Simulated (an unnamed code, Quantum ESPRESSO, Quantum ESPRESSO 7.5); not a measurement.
**Ballistic transmission: Cu chain with one bond drawn out by 1.0 Å**

Wanted: the transmission near the Fermi level and the conductance of this junction: Cu chain with one bond drawn out by 1.0 Å.

Program: Quantum ESPRESSO 7.5. Level of theory: plane-wave DFT, PBE, GBRV ultrasoft pseudopotentials (cross-check by the unnamed code with PAW datasets). Results are calculated unless marked as measured.

## 1. Starting point

The cell holds 10 atoms: 10 Cu. Its edges and angles: a = 7.500 Å, b = 7.500 Å, c = 24.000 Å, α = 90.0°, β = 90.0°, γ = 90.0°. Regions: left lead, 5 atoms (5 Cu); right lead, 5 atoms (5 Cu). Vacuum lies along a and b. The structure is stacked along c, and the current runs across the ab planes.

## 2. SCF with pw.x

One periodic cell holds a stretch of lead, the junction and more lead; the atoms stay as built.

Contents of scf.in:

```
&control
  prefix = 'scf'
  outdir = './out'
  pseudo_dir = './pseudo'
  calculation = 'scf'
  tprnfor = .true.
/
&system
  ibrav = 0
  nat = 10
  ntyp = 1
  ecutwfc = 34
  ecutrho = 170
  occupations = 'smearing'
  smearing = 'mv'
  degauss = 0.01
/
&electrons
  conv_thr = 1e-07
  mixing_beta = 0.25
  electron_maxstep = 120
  mixing_mode = 'local-TF'
/
ATOMIC_SPECIES
  Cu  63.5460  cu_pbe_v1.2.uspp.F.UPF
CELL_PARAMETERS angstrom
  7.50000000000000 0.00000000000000 0.00000000000000
  0.00000000000000 7.50000000000000 0.00000000000000
  0.00000000000000 0.00000000000000 24.00000000000000
ATOMIC_POSITIONS crystal
  Cu  0.500000000000 0.500000000000 0.000000000000
  Cu  0.500000000000 0.500000000000 0.095833333333
  Cu  0.500000000000 0.500000000000 0.191666666667
  Cu  0.500000000000 0.500000000000 0.287500000000
  Cu  0.500000000000 0.500000000000 0.383333333333
  Cu  0.500000000000 0.500000000000 0.520833333333
  Cu  0.500000000000 0.500000000000 0.616666666667
  Cu  0.500000000000 0.500000000000 0.712500000000
  Cu  0.500000000000 0.500000000000 0.808333333333
  Cu  0.500000000000 0.500000000000 0.904166666667
K_POINTS automatic
  1 1 3 0 0 0
```

Started as:

```console
$ OMP_NUM_THREADS=1 mpirun -n 4 pw.x -nk 1 -in scf.in > scf.out
```

What it wrote:

```text
Program PWSCF v.7.5 starts
[citation notice left out]

     Parallel version (MPI & OpenMP), running on       4 processor cores
     Number of MPI processes:                 4
     Threads/MPI process:                     1

     MPI processes distributed on     1 nodes
[...]
Current dimensions of program PWSCF are:
     Max number of different atomic species (ntypx) = 10
     Max number of k-points (npk) =  40000
     Max angular momentum in pseudopotentials (lmaxx) =  4
     Message from routine setup:
     using ibrav=0 with symmetry is DISCOURAGED, use correct ibrav instead

     R & G space division:  proc/nbgrp/npool/nimage =       4
     Subspace diagonalization in iterative solution of the eigenvalue problem:
     a serial algorithm will be used

     Parallelization info
     --------------------
     sticks:   dense  smooth     PW     G-vecs:    dense   smooth      PW
     Min         677     544    138                85237    60984    7802
     Max         678     545    139                85256    60991    7811
     Sum        2709    2177    553               340969   243945   31221

     Using Slab Decomposition

     bravais-lattice index     =            0
     lattice parameter (alat)  =      14.1729  a.u.
     unit-cell volume          =    9110.2516 (a.u.)^3
     number of atoms/cell      =           10
     number of atomic types    =            1
     number of electrons       =       190.00
     number of Kohn-Sham states=          114
     kinetic-energy cutoff     =      34.0000  Ry
     charge density cutoff     =     170.0000  Ry
     scf convergence threshold =      1.0E-07
     mixing beta               =       0.2500
     number of iterations used =            8  local-TF  mixing
     Exchange-correlation= SLA  PW   PBE  PBE
                           (   1   4   3   4   0   0   0)

     celldm(1)=  14.172946  celldm(2)=   0.000000  celldm(3)=   0.000000
     celldm(4)=   0.000000  celldm(5)=   0.000000  celldm(6)=   0.000000

     crystal axes: (cart. coord. in units of alat)
               a(1) = (   1.000000   0.000000   0.000000 )
               a(2) = (   0.000000   1.000000   0.000000 )
               a(3) = (   0.000000   0.000000   3.200000 )

     reciprocal axes: (cart. coord. in units 2 pi/alat)
               b(1) = (  1.000000  0.000000  0.000000 )
               b(2) = (  0.000000  1.000000  0.000000 )
               b(3) = (  0.000000  0.000000  0.312500 )

     PseudoPot. # 1 for Cu read from file:
     ./pseudo/cu_pbe_v1.2.uspp.F.UPF
     Pseudo is Ultrasoft + core correction, Zval = 19.0
     Generated by new atomic code, or converted to UPF format
     Using radial grid of  867 points,  6 beta functions with:
                l(1) =   0
                l(2) =   0
                l(3) =   1
                l(4) =   1
                l(5) =   2
                l(6) =   2
     Q(r) pseudized with  8 coefficients,  rinner =    1.150   1.150   1.150
                                                       1.150   1.150

     atomic species   valence    mass     pseudopotential
     Cu               19.00    63.54600     Cu( 1.00)

      8 Sym. Ops. (no inversion) found

   Cartesian axes

     site n.     atom                  positions (alat units)
         1        Cu     tau(   1) = (   0.5000000   0.5000000   0.0000000  )
         2        Cu     tau(   2) = (   0.5000000   0.5000000   0.3066667  )
         3        Cu     tau(   3) = (   0.5000000   0.5000000   0.6133333  )
         4        Cu     tau(   4) = (   0.5000000   0.5000000   0.9200000  )
         5        Cu     tau(   5) = (   0.5000000   0.5000000   1.2266667  )
         6        Cu     tau(   6) = (   0.5000000   0.5000000   1.6666667  )
         7        Cu     tau(   7) = (   0.5000000   0.5000000   1.9733333  )
         8        Cu     tau(   8) = (   0.5000000   0.5000000   2.2800000  )
         9        Cu     tau(   9) = (   0.5000000   0.5000000   2.5866667  )
        10        Cu     tau(  10) = (   0.5000000   0.5000000   2.8933333  )

     number of k points=     2  Marzari-Vanderbilt smearing, width (Ry)=  0.0100
                       cart. coord. in units 2pi/alat
        k(    1) = (   0.0000000   0.0000000   0.0000000), wk =   0.6666667
        k(    2) = (   0.0000000   0.0000000   0.1041667), wk =   1.3333333

     Dense  grid:   340969 G-vectors     FFT dimensions: (  60,  60, 192)

     Smooth grid:   243945 G-vectors     FFT dimensions: (  54,  54, 180)

     Estimated max dynamical RAM per process >     387.99 MB

     Estimated total dynamical RAM >       1.52 GB

     Initial potential from superposition of free atoms

     starting charge     180.0000, renormalised to     190.0000

     negative rho (up, down):  2.033E-02 0.000E+00
     Starting wfcs are  130 randomized atomic wfcs

     total cpu time spent up to now is        2.0 secs

     per-process dynamical memory:    97.7 Mb

     Self-consistent Calculation

     iteration #  1     ecut=    34.00 Ry     beta= 0.25
     Davidson diagonalization with overlap
     ethr =  1.00E-02,  avg # of iterations =  8.5

     negative rho (up, down):  4.154E-01 0.000E+00

     total cpu time spent up to now is        9.7 secs

     total energy              =   -4018.57152371 Ry
     estimated scf accuracy    <     205.18462856 Ry

     iteration #  2     ecut=    34.00 Ry     beta= 0.25
[...]
negative rho (up, down):  3.566E-01 0.000E+00

[...]
total energy              =   -4036.02540912 Ry
     estimated scf accuracy    <       0.47183164 Ry

     iteration #  3     ecut=    34.00 Ry     beta= 0.25
[...]
Minimization algorithm failed to find Fermi energy: reverting to bisection
     Possible cause: smearing is larger than the electronic band-gap.

     negative rho (up, down):  3.142E-01 0.000E+00

[...]
total energy              =   -4036.30784024 Ry
     estimated scf accuracy    <       0.63048544 Ry

     iteration #  4     ecut=    34.00 Ry     beta= 0.25
[...]
Minimization algorithm failed to find Fermi energy: reverting to bisection
     Possible cause: smearing is larger than the electronic band-gap.

     negative rho (up, down):  2.840E-01 0.000E+00

[...]
total energy              =   -4036.26721536 Ry
     estimated scf accuracy    <       0.58273223 Ry

     iteration #  5     ecut=    34.00 Ry     beta= 0.25
[...]
Minimization algorithm failed to find Fermi energy: reverting to bisection
[...]
total energy              =   -4036.20850854 Ry
     estimated scf accuracy    <       0.00204396 Ry

     iteration # 13     ecut=    34.00 Ry     beta= 0.25
[...]
Minimization algorithm failed to find Fermi energy: reverting to bisection
     Possible cause: smearing is larger than the electronic band-gap.

     negative rho (up, down):  2.217E-03 0.000E+00

[...]
total energy              =   -4036.20829640 Ry
     estimated scf accuracy    <       0.00107245 Ry

     iteration # 14     ecut=    34.00 Ry     beta= 0.25
[...]
c_bands:  1 eigenvalues not converged
[...]
negative rho (up, down):  6.660E-04 0.000E+00

[...]
total energy              =   -4036.20838639 Ry
     estimated scf accuracy    <       0.00037014 Ry

[...]
iteration # 18     ecut=    34.00 Ry     beta= 0.25
[...]
total energy              =   -4036.20836871 Ry
     estimated scf accuracy    <       0.00005858 Ry

     iteration # 19     ecut=    34.00 Ry     beta= 0.25
[...]
Minimization algorithm failed to find Fermi energy: reverting to bisection
     Possible cause: smearing is larger than the electronic band-gap.

[...]
total energy              =   -4036.20837637 Ry
     estimated scf accuracy    <       0.00000749 Ry

     iteration # 20     ecut=    34.00 Ry     beta= 0.25
[...]
Minimization algorithm failed to find Fermi energy: reverting to bisection
     Possible cause: smearing is larger than the electronic band-gap.

[...]
total energy              =   -4036.20837770 Ry
     estimated scf accuracy    <       0.00000401 Ry

     iteration # 21     ecut=    34.00 Ry     beta= 0.25
[...]
Minimization algorithm failed to find Fermi energy: reverting to bisection
     Possible cause: smearing is larger than the electronic band-gap.

     negative rho (up, down):  8.759E-08 0.000E+00

[...]
total energy              =   -4036.20837953 Ry
     estimated scf accuracy    <       0.00000206 Ry

     iteration # 22     ecut=    34.00 Ry     beta= 0.25
[...]
Minimization algorithm failed to find Fermi energy: reverting to bisection
     Possible cause: smearing is larger than the electronic band-gap.

     negative rho (up, down):  1.540E-07 0.000E+00

[...]
total energy              =   -4036.20837990 Ry
     estimated scf accuracy    <       0.00000164 Ry

     iteration # 23     ecut=    34.00 Ry     beta= 0.25
[...]
Minimization algorithm failed to find Fermi energy: reverting to bisection
     Possible cause: smearing is larger than the electronic band-gap.

     negative rho (up, down):  4.546E-07 0.000E+00

[...]
total energy              =   -4036.20838006 Ry
     estimated scf accuracy    <       0.00000041 Ry

     iteration # 24     ecut=    34.00 Ry     beta= 0.25
[...]
Minimization algorithm failed to find Fermi energy: reverting to bisection
     Possible cause: smearing is larger than the electronic band-gap.

     negative rho (up, down):  5.308E-07 0.000E+00

[...]
total energy              =   -4036.20837987 Ry
     estimated scf accuracy    <       0.00000022 Ry

     iteration # 25     ecut=    34.00 Ry     beta= 0.25
[...]
Minimization algorithm failed to find Fermi energy: reverting to bisection
     Possible cause: smearing is larger than the electronic band-gap.

     negative rho (up, down):  3.191E-07 0.000E+00

[...]
End of self-consistent calculation

          k = 0.0000 0.0000 0.0000 ( 30445 PWs)   bands (ev):

  -113.9927-113.9829-113.9694-113.9692-113.9582-113.9580-113.8286-113.8286
  -113.6801-113.6800 -71.6453 -71.6112 -71.5845 -71.5457 -71.4961 -71.4754
   -71.3954 -71.3952 -71.3341 -71.3341 -71.3257 -71.3257 -71.3118 -71.3118
   -71.3116 -71.3116 -71.3031 -71.3031 -71.3031 -71.3031 -71.2089 -71.2082
   -71.1795 -71.1795 -71.1795 -71.1795 -71.0608 -71.0608 -71.0607 -71.0607
    -6.5887  -6.3117  -5.9795  -5.3660  -5.0422  -5.0422  -4.9888  -4.9261
    -4.9261  -4.7771  -4.7771  -4.5747  -4.5747  -4.4017  -4.4017  -4.3995
    -4.2903  -4.2620  -4.2334  -4.2304  -4.1852  -4.1834  -4.1651  -4.1560
    -4.1560  -4.1293  -4.1293  -4.0603  -4.0597  -4.0007  -4.0004  -4.0000
    -3.9572  -3.9572  -3.9532  -3.9525  -3.9201  -3.9194  -3.9054  -3.8900
    -3.8887  -3.7929  -3.7913  -3.7812  -3.7805  -3.7798  -3.6795  -3.6795
    -3.6622  -3.5378  -3.5371  -3.5371  -3.4710  -3.4253  -3.4253  -3.0915
    -2.8535  -1.2484  -1.0387  -0.2089  -0.2089   0.1091   0.1091   0.2673
     0.2673   0.5803   1.0687   1.0687   1.2558   1.2558   1.3296   1.5773
     1.5827   2.2530

          k = 0.0000 0.0000 0.1042 ( 30496 PWs)   bands (ev):

  -113.9928-113.9830-113.9695-113.9692-113.9582-113.9580-113.8287-113.8286
  -113.6801-113.6800 -71.6453 -71.6112 -71.5846 -71.5457 -71.4960 -71.4756
   -71.3955 -71.3953 -71.3342 -71.3342 -71.3257 -71.3257 -71.3119 -71.3119
   -71.3116 -71.3116 -71.3031 -71.3031 -71.3031 -71.3031 -71.2091 -71.2082
   -71.1795 -71.1795 -71.1795 -71.1795 -71.0608 -71.0608 -71.0608 -71.0608
    -6.5852  -6.3358  -5.9233  -5.4799  -5.0422  -5.0422  -4.9274  -4.9274
    -4.8376  -4.7720  -4.7720  -4.5882  -4.5882  -4.4133  -4.3982  -4.3796
    -4.3796  -4.2857  -4.2341  -4.2314  -4.1857  -4.1857  -4.1848  -4.1831
    -4.1326  -4.1287  -4.1286  -4.0618  -4.0610  -3.9981  -3.9970  -3.9834
    -3.9585  -3.9576  -3.9223  -3.9223  -3.9160  -3.9142  -3.9141  -3.8925
    -3.8910  -3.7933  -3.7912  -3.7811  -3.7801  -3.7141  -3.7141  -3.7116
    -3.6495  -3.5179  -3.5028  -3.5028  -3.4813  -3.4437  -3.4437  -3.3581
    -2.4667  -1.8092  -0.4280  -0.1829  -0.1829  -0.0007  -0.0007   0.2366
     0.4442   0.4442   0.7957   0.7957   1.3565   1.4416   1.5790   1.5790
     1.7739   2.0245

     the Fermi energy is    -3.3653 ev

!    total energy              =   -4036.20837939 Ry
     estimated scf accuracy    <       0.00000004 Ry
     smearing contrib. (-TS)   =       0.00748802 Ry
     internal energy E=F+TS    =   -4036.21586742 Ry

     The total energy is F=E-TS. E is the sum of the following terms:
     one-electron contribution =   -6437.04789371 Ry
     hartree contribution      =    3211.35745086 Ry
     xc contribution           =    -387.16118533 Ry
     ewald contribution        =    -423.36423924 Ry

     convergence has been achieved in  25 iterations

     negative rho (up, down):  3.191E-07 0.000E+00

     Forces acting on atoms (cartesian axes, Ry/au):

     atom    1 type  1   force =     0.00000000    0.00000000   -0.00176944
     atom    2 type  1   force =     0.00000000    0.00000000    0.00224428
     atom    3 type  1   force =     0.00000000    0.00000000   -0.00376890
     atom    4 type  1   force =     0.00000000    0.00000000    0.00920340
     atom    5 type  1   force =     0.00000000    0.00000000    0.01558315
     atom    6 type  1   force =     0.00000000    0.00000000   -0.01556414
     atom    7 type  1   force =     0.00000000    0.00000000   -0.00925104
     atom    8 type  1   force =     0.00000000    0.00000000    0.00383643
     atom    9 type  1   force =     0.00000000    0.00000000   -0.00230384
     atom   10 type  1   force =     0.00000000    0.00000000    0.00179011

     Total force =     0.026476     Total SCF correction =     0.000939

[...]
=------------------------------------------------------------------------------=
   JOB DONE.
=------------------------------------------------------------------------------=
```

Run time: 2.1 min. Hardware: 4 MPI ranks of Arm Neoverse V2, shared host; peak memory 1.6 GiB; 8.4 min of CPU time.

Read from the output:

| Quantity | Value |
| --- | --- |
| free energy | -54915.4126 eV |
| Fermi energy | -3.365 eV |

The program's own clock; routines nest. Time by routine:

```csv
routine,wall time (s),calls
PWSCF,125.4,1
electrons,122.4,1
c_bands,87.71,25
cegterg,86.51,50
h_psi,50.56,238
fftw,43.55,32512
vloc_psi,38.12,238
sum_band,17.7,25
mix_rho,9.24,25
calbec,8.89,296
newd,6.63,26
h_psi:calbec,5.99,238
add_vuspsi,5.95,238
s_psi,5.92,238
```

The run needed 25 iterations to bring the estimated error under 1e-07 Ry; the largest force on any atom, held or free, is 0.40 eV/Å.

(Continued in part 2 of 4.)

[Logs are printed without paths, hosts, clocks, repeated set-up lines and the standing remarks that a program may print on its own settings, such as how far it seeks lower states.]

[Hosts, paths, dates, database ids (printed as entryN), source tags and the programs' standing remarks are cut or masked in the printed files.]

[Maps of the electrostatic potential energy from the unnamed code leave out the sawtooth potential of an applied field or a dipole correction, so their vacuum need not be flat; planar profiles and work functions include it.]
